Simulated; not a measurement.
# 5-layer 1T-NiTe2 (AA) in a perpendicular field

Wanted: the out-of-plane response of the 5-layer 1T-NiTe2 (AA). A positive field points along +c.

Method: plane-wave DFT, LDA, built-in PAW, in the first sound run; inputs show where later runs differ.

## 1. Set-up

The cell holds 15 atoms: 10 Te and 5 Ni. Cell: a = 3.780 Å, b = 3.780 Å, c = 82.420 Å, α = 90.0°, β = 90.0°, γ = 120.0°. Regions: layer 1: 1T-NiTe2, 3 atoms (2 Te and 1 Ni); layer 2: 1T-NiTe2, 3 atoms (2 Te and 1 Ni); layer 3: 1T-NiTe2, 3 atoms (2 Te and 1 Ni); layer 4: 1T-NiTe2, 3 atoms (2 Te and 1 Ni); layer 5: 1T-NiTe2, 3 atoms (2 Te and 1 Ni). Vacuum lies along c.

Coordinates:

```cif
data_structure
_symmetry_space_group_name_H-M 'P 1'
_symmetry_Int_Tables_number 1
_cell_length_a 3.7800
_cell_length_b 3.7800
_cell_length_c 82.4198
_cell_angle_alpha 90.000
_cell_angle_beta 90.000
_cell_angle_gamma 120.000
_cell_volume 1019.87
loop_
_atom_site_label
_atom_site_type_symbol
_atom_site_fract_x
_atom_site_fract_y
_atom_site_fract_z
_atom_site_occupancy
Te1 Te 0.66667 0.33333 0.34397 1
Ni2 Ni 0.00000 0.00000 0.35916 1
Te3 Te 0.33333 0.66667 0.37435 1
Te4 Te 0.66667 0.33333 0.41439 1
Ni5 Ni 0.00000 0.00000 0.42958 1
Te6 Te 0.33333 0.66667 0.44477 1
Te7 Te 0.66667 0.33333 0.48481 1
Ni8 Ni 0.00000 0.00000 0.50000 1
Te9 Te 0.33333 0.66667 0.51519 1
Te10 Te 0.66667 0.33333 0.55523 1
Ni11 Ni 0.00000 0.00000 0.57042 1
Te12 Te 0.33333 0.66667 0.58561 1
Te13 Te 0.66667 0.33333 0.62565 1
Ni14 Ni 0.00000 0.00000 0.64084 1
Te15 Te 0.33333 0.66667 0.65603 1
```

## 2. Relaxation

The starting cell is a guess, so the in-plane lattice and the atoms are relaxed first, with the slab cut off from its images along the normal.

Contents of input.yaml:

```yaml
crystal:
  lattice:
    - [3.78, 0.0, 0.0]
    - [-1.89, 3.2735760263, 0.0]
    - [0.0, 0.0, 82.4198083079]
  atoms:
    - { symbol: Te, position: [0.6666666667, 0.3333333333, 0.3439707102] }
    - { symbol: Ni, position: [0.0, 0.0, 0.3591610007] }
    - { symbol: Te, position: [0.3333333333, 0.6666666667, 0.3743512912] }
    - { symbol: Te, position: [0.6666666667, 0.3333333333, 0.4143902099] }
    - { symbol: Ni, position: [0.0, 0.0, 0.4295805004] }
    - { symbol: Te, position: [0.3333333333, 0.6666666667, 0.4447707909] }
    - { symbol: Te, position: [0.6666666667, 0.3333333333, 0.4848097095] }
    - { symbol: Ni, position: [0.0, 0.0, 0.5] }
    - { symbol: Te, position: [0.3333333333, 0.6666666667, 0.5151902905] }
    - { symbol: Te, position: [0.6666666667, 0.3333333333, 0.5552292091] }
    - { symbol: Ni, position: [0.0, 0.0, 0.5704194996] }
    - { symbol: Te, position: [0.3333333333, 0.6666666667, 0.5856097901] }
    - { symbol: Te, position: [0.6666666667, 0.3333333333, 0.6256487088] }
    - { symbol: Ni, position: [0.0, 0.0, 0.6408389993] }
    - { symbol: Te, position: [0.3333333333, 0.6666666667, 0.6560292898] }
  periodic: [true, true, false]
kpoints:
  mp_grid: { grid: [12, 12, 1] }
hamiltonian:
  xc: lda
scf:
  occupations: { method: fermi_dirac, width: 0.05 }
  convergence: { dr2_threshold: 1.0e-09 }
relax:
  f_tol: 0.004
  max_steps: 90
  cell: {}
output:
  write_potential: true
  write_density: true
  volumetric_format: npy
```

Command:

```bash
dft run input.yaml --threads 4 --pin off --max-ram 12288MiB --backend cpu --events-out ev --progress --plain --runs-dir out
```

Numbers of over 12 decimals in the logs are rounded to 6 here.

What it wrote:

```text
Warning: relax.cell: scf.convergence.dr2_threshold = 1e-9 eV is looser than the 1.17563638818e-10 eV advised for a relaxation that steers and ends on the stress (1e-10 eV for each atom of the cell: 15, times the square of relax.cell.stress_2d_tol = 0.05 N/m over 35.7 Å (the atoms' height at the walk's start and 5 Å past either face), 1.400e-2 GPa, over a crystal's default 0.05). What an SCF threshold leaves in a stress goes as its square root, and in the free energy as the threshold itself, and one threshold admits the most on a small cell: [figures from the program's tests cut] Set scf.convergence.dr2_threshold to 1.17563638818e-10 eV or tighter. [rest of the remark cut]
Engine: dft, aarch64-unknown-linux-gnu
Pseudopotentials: kind: paw
Pseudopotential: Te, paw, valence charge 16, recommended cutoff 420 eV (normal), Te.paw
Pseudopotential: Ni, paw, valence charge 18, recommended cutoff 420 eV (normal), Ni.paw
Functional definition: SPW92
  exchange = slater_x
  correlation = pw_c
Crystal: 15 atoms, lattice volume = 1019.872 Å³
Basis set: ecut = 420 eV, 20003 PW (Γ)
Bands: 150, of which v1, the nominal top of the filled ones, is band 125 counted from 1 (124 counted from 0)
Symmetry: 12 space group operations
Space group: P-3m1 (ITA 164), of the structure as read, at distance tolerance 1.0e-4 Å
k-points: 19 of 144
Non-local potential: Te, projectors of the file, l = 0: 2, l = 1: 2, l = 2: 2, l = 3: 2
Non-local potential: Ni, projectors of the file, l = 0: 3, l = 1: 2, l = 2: 3, l = 3: 1
PAW form: soft (Blöchl's): semilocal exchange-correlation on the pseudo side does not see the compensation charge
PAW frozen core: Te, regenerated for the run's functional, and the local potential with it (the file was generated under x = pbe(κ = 0.804, μ = 0.219515), c = pbe(β = 0.066725))
PAW frozen core: Ni, regenerated for the run's functional, and the local potential with it (the file was generated under x = pbe(κ = 0.804, μ = 0.219515), c = pbe(β = 0.066725))
PAW one-centre angular grid: Te, 590 points (default); XC on 64 Gauss nodes
PAW one-centre angular grid: Ni, 590 points (default); XC on 64 Gauss nodes
Initial density: superposition of atomic densities (neutral atoms: chi_scale 0, normalization atom), corrected by the library's trained network
Initial wavefunctions: pseudopotential atomic-orbital guess
Functional: x = slater, c = lda
SCF iter   1: F=—  HF=-97141.779622 eV  |F-HF|=—  |Δ(HF+E_count)|=         —  Δρ=6.14e-3  dr2=2.00e-1  ethr=1.77e-3  ⟨swp⟩=13.4  Hψ=16920  notcnv=0  defer=117
preconditioner: auto → LDOS  [metal: Δε(μ)=0.055 eV  Ē_g=8.226 eV  σ=0.050 eV  W_gap=0.26  n_scr=206 (ndim 8)  ℏωp=12.2 eV  f_vac=0.644  D(μ)=6.87/eV (n_scr^D=28)  β→1.0]
SCF iter   2: F=—  HF=-97141.782192 eV  |F-HF|=—  |Δ(HF+E_count)|=   2.57e-3  Δρ=8.68e-3  dr2=4.44e-1  ethr=8.00e-5  ⟨swp⟩=3.9  Hψ=7627  notcnv=0  defer=189
SCF iter   3: F=—  HF=-97141.724911 eV  |F-HF|=—  |Δ(HF+E_count)|=   5.73e-2  Δρ=3.16e-3  dr2=6.74e-2  ethr=8.00e-5  ⟨swp⟩=3.1  Hψ=6071  notcnv=0  defer=189
SCF iter   4: F=—  HF=-97141.718662 eV  |F-HF|=—  |Δ(HF+E_count)|=   6.25e-3  Δρ=1.03e-3  dr2=7.17e-3  ethr=2.70e-5  ⟨swp⟩=2.8  Hψ=4212  notcnv=0  defer=189
SCF iter   5: F=—  HF=-97141.717555 eV  |F-HF|=—  |Δ(HF+E_count)|=   1.11e-3  Δρ=3.82e-4  dr2=9.51e-4  ethr=2.87e-6  ⟨swp⟩=2.1  Hψ=3705  notcnv=0  defer=189
SCF iter   6: F=—  HF=-97141.717412 eV  |F-HF|=—  |Δ(HF+E_count)|=   1.44e-4  Δρ=6.89e-5  dr2=2.96e-5  ethr=3.80e-7  ⟨swp⟩=3.1  Hψ=4343  notcnv=0  defer=189
SCF iter   7: F=—  HF=-97141.717423 eV  |F-HF|=—  |Δ(HF+E_count)|=   1.12e-5  Δρ=1.66e-5  dr2=1.24e-6  ethr=1.19e-8  ⟨swp⟩=3.1  Hψ=5782  notcnv=0  defer=189
SCF iter   8: F=—  HF=-97141.717788 eV  |F-HF|=—  |Δ(HF+E_count)|=   3.65e-4  Δρ=2.76e-5  dr2=4.71e-6  ethr=4.96e-10  ⟨swp⟩=3.2  Hψ=6265  notcnv=0  defer=189
SCF iter   9: F=—  HF=-97141.717787 eV  |F-HF|=—  |Δ(HF+E_count)|=   2.95e-7  Δρ=3.25e-6  dr2=6.30e-8  ethr=4.96e-10  ⟨swp⟩=3.0  Hψ=5703  notcnv=0  defer=189
SCF iter  10: F=—  HF=-97141.717788 eV  |F-HF|=—  |Δ(HF+E_count)|=   1.24e-7  Δρ=1.64e-6  dr2=1.96e-8  ethr=2.52e-11  ⟨swp⟩=3.2  Hψ=5999  notcnv=0  defer=189
SCF iter  11: F=-97141.717788 eV  HF=-97141.717788 eV  |F-HF|=1.30e-8  |Δ(HF+E_count)|=   3.80e-8  Δρ=3.00e-7  dr2=8.69e-10  ethr=1.00e-12  ⟨swp⟩=10.2  Hψ=22823  notcnv=0
SCF 1 converged in 11 iterations: F = -97141.717788 eV  dr2 = 8.69e-10
  greatest PAW one-centre occupation: 1.002 electrons in one spin orbital (limit 2), on the Ni atom at site 10 (counted from 0), in its partial waves of l = 1
relax step   1: F+E_penalty+E_count = -97141.71778758 eV  Δ(F+E_penalty+E_count) = +0.000e0 eV  max|allowed force component| = 5.775e-1 eV/Å  Δτ_max = 0.0000 Å  P = -0.502 N/m  Ω = 1019.872 Å³  fix = [c, alpha, beta]  reactions: c -0.000 N/m  (11 SCF iters, accepted)
Crystal: 15 atoms, lattice volume = 986.331 Å³
Basis set: ecut = 420 eV, 19367 PW (Γ)
Initial density: handed on by an earlier stage of this run
Initial wavefunctions: those handed on with the density
iter 1 solved again at ethr=8.52e-5 eV; its pass at ethr=3.10e-3 eV (dr2=2.13e-1 eV) is discarded
SCF iter   1: F=—  HF=-97141.999218 eV  |F-HF|=—  |Δ(HF+E_count)|=         —  Δρ=7.02e-3  dr2=2.17e-1  ethr=8.52e-5  ⟨swp⟩=6.3  Hψ=17592  notcnv=0
preconditioner: auto → LDOS  [metal: Δε(μ)=0.027 eV  Ē_g=8.160 eV  σ=0.050 eV  W_gap=0.13  n_scr=206 (ndim 8)  ℏωp=12.4 eV  f_vac=0.644  D(μ)=9.66/eV (n_scr^D=34)  β→1.0]
SCF iter   2: F=—  HF=-97141.990103 eV  |F-HF|=—  |Δ(HF+E_count)|=   9.12e-3  Δρ=2.52e-3  dr2=5.22e-2  ethr=8.52e-5  ⟨swp⟩=4.6  Hψ=6795  notcnv=0
SCF iter   3: F=—  HF=-97141.978472 eV  |F-HF|=—  |Δ(HF+E_count)|=   1.16e-2  Δρ=1.24e-3  dr2=1.19e-2  ethr=2.09e-5  ⟨swp⟩=3.7  Hψ=6707  notcnv=0  defer=11
SCF iter   4: F=—  HF=-97141.977140 eV  |F-HF|=—  |Δ(HF+E_count)|=   1.33e-3  Δρ=2.29e-4  dr2=7.18e-4  ethr=4.78e-6  ⟨swp⟩=2.3  Hψ=4113  notcnv=0  defer=38
SCF iter   5: F=—  HF=-97141.977065 eV  |F-HF|=—  |Δ(HF+E_count)|=   7.50e-5  Δρ=1.81e-4  dr2=2.38e-4  ethr=2.87e-7  ⟨swp⟩=3.1  Hψ=5731  notcnv=0  defer=38
SCF iter   6: F=—  HF=-97141.977060 eV  |F-HF|=—  |Δ(HF+E_count)|=   4.43e-6  Δρ=3.29e-5  dr2=1.28e-5  ethr=9.52e-8  ⟨swp⟩=3.0  Hψ=4157  notcnv=0  defer=38
SCF iter   7: F=—  HF=-97141.977411 eV  |F-HF|=—  |Δ(HF+E_count)|=   3.51e-4  Δρ=1.18e-5  dr2=1.03e-6  ethr=5.12e-9  ⟨swp⟩=2.8  Hψ=5493  notcnv=0  defer=38
SCF iter   8: F=—  HF=-97141.977413 eV  |F-HF|=—  |Δ(HF+E_count)|=   2.46e-6  Δρ=9.32e-6  dr2=6.56e-7  ethr=4.12e-10  ⟨swp⟩=3.0  Hψ=5833  notcnv=0  defer=40
[...]
relax step  12: F+E_penalty+E_count = -97142.47163769 eV  Δ(F+E_penalty+E_count) = -3.958e-5 eV  max|allowed force component| = 6.565e-3 eV/Å  Δτ_max = 0.0037 Å  P = -0.010 N/m  Ω = 1019.255 Å³  energy of the carried Pulay correction = +7.581e-5 eV  fix = [c, alpha, beta]  reactions: c -0.000 N/m  (7 SCF iters, accepted)
relax step  13: F+E_penalty+E_count = -97142.47164322 eV  Δ(F+E_penalty+E_count) = -5.526e-6 eV  max|allowed force component| = 2.967e-3 eV/Å  Δτ_max = 0.0003 Å  P = -0.002 N/m  Ω = 1019.248 Å³  energy of the carried Pulay correction = +7.673e-5 eV  fix = [c, alpha, beta]  reactions: c -0.000 N/m  (6 SCF iters, accepted)
Initial wavefunctions: pseudopotential atomic-orbital guess (no wavefunctions were taken with the density)
iter 1 solved again at ethr=3.48e-6 eV; its pass at ethr=3.10e-3 eV (dr2=8.71e-3 eV) is discarded
SCF iter   1: F=—  HF=-97142.471253 eV  |F-HF|=—  |Δ(HF+E_count)|=         —  Δρ=6.13e-6  dr2=1.83e-7  ethr=3.48e-6  ⟨swp⟩=7.1  Hψ=27073  notcnv=0  defer=6
eigensolver tolerance schedule: the retry pair's looser diagonalisation over-reported the residual by 47668.06 of it (diagonalisation noise at an unbounded share of the residual, at the tolerance the schedule requests for it); recorded, not acted on — ethr = c·dr2/N_el stays at c = 1.0e-1
preconditioner: auto → LDOS  [metal: Δε(μ)=0.026 eV  Ē_g=8.333 eV  σ=0.050 eV  W_gap=0.13  n_scr=206 (ndim 8)  ℏωp=12.2 eV  f_vac=0.675  D(μ)=8.75/eV (n_scr^D=32)  β→1.0]
SCF iter   2: F=—  HF=-97142.471573 eV  |F-HF|=—  |Δ(HF+E_count)|=   3.20e-4  Δρ=1.56e-5  dr2=1.22e-6  ethr=7.31e-11  ⟨swp⟩=6.5  Hψ=11897  notcnv=0  defer=4
SCF iter   3: F=—  HF=-97142.471573 eV  |F-HF|=—  |Δ(HF+E_count)|=   3.63e-7  Δρ=3.56e-6  dr2=8.48e-8  ethr=7.31e-11  ⟨swp⟩=3.0  Hψ=5962  notcnv=0  defer=4
SCF iter   4: F=—  HF=-97142.471573 eV  |F-HF|=—  |Δ(HF+E_count)|=   2.77e-8  Δρ=2.31e-6  dr2=3.38e-8  ethr=3.39e-11  ⟨swp⟩=2.9  Hψ=5234  notcnv=0  defer=4
SCF iter   5: F=—  HF=-97142.471573 eV  |F-HF|=—  |Δ(HF+E_count)|=   1.25e-8  Δρ=1.42e-6  dr2=1.88e-8  ethr=1.35e-11  ⟨swp⟩=2.8  Hψ=5240  notcnv=0  defer=4
SCF iter   6: F=—  HF=-97142.471573 eV  |F-HF|=—  |Δ(HF+E_count)|=   1.21e-8  Δρ=9.31e-7  dr2=6.10e-9  ethr=7.51e-12  ⟨swp⟩=2.0  Hψ=3860  notcnv=0  defer=4
SCF iter   7: F=—  HF=-97142.471573 eV  |F-HF|=—  |Δ(HF+E_count)|=   7.63e-9  Δρ=5.06e-7  dr2=1.65e-9  ethr=2.44e-12  ⟨swp⟩=3.1  Hψ=6389  notcnv=0  defer=4
SCF iter   8: F=-97142.471573 eV  HF=-97142.471573 eV  |F-HF|=4.77e-9  |Δ(HF+E_count)|=  9.31e-10  Δρ=2.18e-7  dr2=2.70e-10  ethr=1.00e-12  ⟨swp⟩=23.1  Hψ=24659  notcnv=0
SCF 14 converged in 8 iterations: F = -97142.471573 eV  dr2 = 2.70e-10
relax step  14: F+E_penalty+E_count = -97142.47157308 eV  Δ(F+E_penalty+E_count) = +7.014e-5 eV  max|allowed force component| = 2.966e-3 eV/Å  Δτ_max = 0.0000 Å  P = -0.003 N/m  Ω = 1019.248 Å³  fix = [c, alpha, beta]  reactions: c -0.000 N/m  stress off target by 3.35e-3 N/m on what of the cell is left free  SCF on the basis re-selected at this cell (its energy is not comparable with the rows above)  (8 SCF iters)
basis re-selected at this cell: Δ(F+E_penalty+E_count) = +7.014e-5 eV, ΔP = -0.002 N/m vs the last step (what re-selecting the basis moved, of the pressure what is left beyond the Pulay correction that the steps carried, after the strain that the cell walked since its last selection, with what the two solves' SCF thresholds leave and, on support functions, any second-order correction that the steps lacked; it is no m [...]
WARN: The output density's exchange-correlation potential varies sharply where the density is thin. Do not read a vacuum level from v_tot or v_xc, or from such a field of the output density. On a cell that repeats whose density bears no net charge and no dipole along the vacuum's axis use v_es (v_loc + v_h of the components); under efield.dipole_correction with no amplitude use v_es + v_field, which holds any externa [...]
SCF converged after 8 iterations
Free energy (F): -97142.471573 eV
Harris-Foulkes:  -97142.471573 eV  (|F-HF|=4.77e-9)
Internal energy: -97142.401230 eV  (E = F + TS)
E sigma→0 (E₀):  -97142.436401 eV
Entropy (-TS):   -0.070343 eV (-4.690 meV/atom)
Fermi energy:    -4.757993 eV
--- Per-component energies (eV) ---
  E_band       = -8354.284856
  E_kinetic    = 3261.280028
  E_local      = -5575687.508238  (includes V_loc(G=0)·N_el)
  E_nonlocal   = 156.637686
  E_hartree    = 2786001.383583
  E_xc         = -1672.526586
  E_vxc        = -1610.670888  (∫ρ·V_xc dr)
  E_paw        = -52929.114416  (= ΣΔE_a)
  E_vpaw       = -6476.783150  (= ΣTr[D̂ρ^β])
  E_aug_tail   = -0.000047  (compensation charges beyond the density's cutoff)
  E_ewald      = 2743718.489546
  E_core_change = 8.957214  (= ΣΔE_core)
  E_smearing   = -0.070343  (= −TS)
  E_closure    = 0.000000  (closes the sum)
  Σ components = -97142.471573   (vs F -97142.471573, Δ=0.00e0)
--- Forces (eV/Å), atoms counted from 1 ---
  atom   1  Te     0.00000000    -0.00000000    -0.00162202
  atom   2  Ni     0.00000000    -0.00000000     0.00296618
  atom   3  Te    -0.00000000     0.00000000    -0.00115044
  atom   4  Te     0.00000000     0.00000000     0.00032600
  atom   5  Ni     0.00000000    -0.00000000    -0.00095311
  atom   6  Te    -0.00000000     0.00000000     0.00087199
  atom   7  Te     0.00000000     0.00000000    -0.00017305
  atom   8  Ni    -0.00000000    -0.00000000     0.00000000
  atom   9  Te    -0.00000000    -0.00000000     0.00017305
  atom  10  Te     0.00000000    -0.00000000    -0.00087199
  atom  11  Ni    -0.00000000     0.00000000     0.00095311
  atom  12  Te    -0.00000000    -0.00000000    -0.00032600
  atom  13  Te     0.00000000    -0.00000000     0.00115044
  atom  14  Ni     0.00000000     0.00000000    -0.00296618
  atom  15  Te     0.00000000     0.00000000     0.00162202
  max |Σ_I F_I| component: 3.18e-18 eV/Å
--- 2D stress c σ (N/m, compression-positive) ---
       -0.003347      -0.000000      -0.000000
       -0.000000      -0.003347       0.000000
       -0.000000       0.000000      -0.000000
  P = ½ c Tr σ = -0.0033 N/m
--- Band table (eV; the first three rows and the last of 19) ---
  k-point 0: bands = [... 121 lower, -4.4031, -3.9944, -3.6691, -3.6691, -3.4620, -3.4620, -3.2450, -3.2450, ... 21 higher]
  k-point 1: bands = [... 121 lower, -4.3812, -4.2321, -3.9686, -3.7380, -3.7377, -3.6343, -3.4892, -3.4640, ... 21 higher]
  k-point 2: bands = [... 121 lower, -5.0159, -4.9527, -4.6681, -4.3733, -4.1680, -3.8971, -3.7819, -3.5848, ... 21 higher]
  k-point 18: bands = [... 121 lower, -6.4109, -6.4109, -6.2948, -6.2948, -5.1140, -5.1140, -4.6876, -4.6876, ... 21 higher]
  the weakly bound empty levels are not read free of the cell's end (no_gap_told)
--- Relaxed structure (13 steps of the walk, 12 accepted, 1 SCFs on fresh bases) ---
  F+E_penalty+E_count = -97142.47157308 eV   max|allowed force component| = 2.966e-3 eV/Å   (the final SCF, on the basis selected at the relaxed cell)
  cell:  # Å, volume = 1019.2478 Å³
    - [3.778842, 0.0, 0]
    - [-1.889421, 3.272574, 0]
    - [0, 0, 82.4198083079]
  atoms:
    - { symbol: Te, position: [0.666667, 0.333333, 0.359638] }
    - { symbol: Ni, position: [4.5537981029578855e-17, 0, 0.375452] }
    - { symbol: Te, position: [0.333333, 0.666667, 0.390879] }
    - { symbol: Te, position: [0.666667, 0.333333, 0.421903] }
    - { symbol: Ni, position: [2.246492793880711e-17, 0, 0.437617] }
    - { symbol: Te, position: [0.333333, 0.666667, 0.453386] }
    - { symbol: Te, position: [0.666667, 0.333333, 0.484256] }
    - { symbol: Ni, position: [0, 0, 0.5] }
    - { symbol: Te, position: [0.333333, 0.666667, 0.515744] }
    - { symbol: Te, position: [0.666667, 0.333333, 0.546614] }
    - { symbol: Ni, position: [-2.2464927938807092e-17, 0, 0.562383] }
    - { symbol: Te, position: [0.333333, 0.666667, 0.578097] }
    - { symbol: Te, position: [0.666667, 0.333333, 0.609121] }
    - { symbol: Ni, position: [-4.5537981029578855e-17, 0, 0.624548] }
    - { symbol: Te, position: [0.333333, 0.666667, 0.640362] }
```

Run time: 17 min. Hardware: 4 threads of Arm Neoverse V1, shared host; peak memory 4.1 GiB; 66 min of CPU time.

Step by step:

```
step  energy less that of the first step (eV)  largest force component (eV/Å)  volume (Å³)
   1                                   0.0000                          0.5775      1019.87
   2                                  -0.2596                          0.2728       986.33
   3                                  -0.3806                          0.1448       984.90
   4                                  -0.4702                          0.0878       988.82
   5                                  -0.5658                          0.0748       994.56
   6                                  -0.6495                          0.0751      1001.00
   7                                  -0.7094                          0.0595      1006.94
   8                                  -0.7425                          0.1079      1016.57
   9                                  -0.7173                          0.2745      1015.44
  10                                  -0.7528                          0.0122      1017.42
  11                                  -0.7538                          0.0098      1019.40
  12                                  -0.7539                          0.0066      1019.26
  13                                  -0.7539                          0.0030      1019.25
 14*                                  -0.7538                          0.0030      1019.25
```

Relaxation steps marked * repeat the geometry before them on a plane-wave basis chosen anew for their cell, so energy and pressure can jump there. Relaxation step 9 was tried and not accepted.

Forces are held to the 12 operations that the run works with; a distortion that breaks them can't arise in this run.

```
cell as run  before  after  change
      a (Å)   3.780  3.779  -0.0 %
      b (Å)   3.780  3.779  -0.0 %
```

The atoms that moved most (Å, along periodic axes as changes of fractional coordinates times the final cell, across vacuum about the mean position):

```
atom     dx     dy      dz  length
Te13  0.000  0.000  -1.362   1.362
 Te3  0.000  0.000   1.362   1.362
Ni14  0.000  0.000  -1.343   1.343
 Ni2  0.000  0.000   1.343   1.343
 Te1  0.000  0.000   1.291   1.291
Te15  0.000  0.000  -1.291   1.291
Te10  0.000  0.000  -0.710   0.710
 Te6  0.000  0.000   0.710   0.710
```

Numbers from this step:

```
energy at zero smearing : -97142.4364 eV
```

The lattice constant a goes from 3.780 to 3.779 Å.

(Part 1 of 3 ends here.)

[Logs are printed without paths, hosts, clocks, repeated set-up lines and the standing remarks that a program may print on its own settings, such as how far it seeks lower states.]

[Hosts, paths, dates, database ids (printed as entryN), source tags and the programs' standing remarks are cut or masked in the printed files.]

[Maps of the electrostatic potential energy from the program leave out the sawtooth potential of an applied field or a dipole correction, so their vacuum need not be flat; planar profiles and work functions include it.]
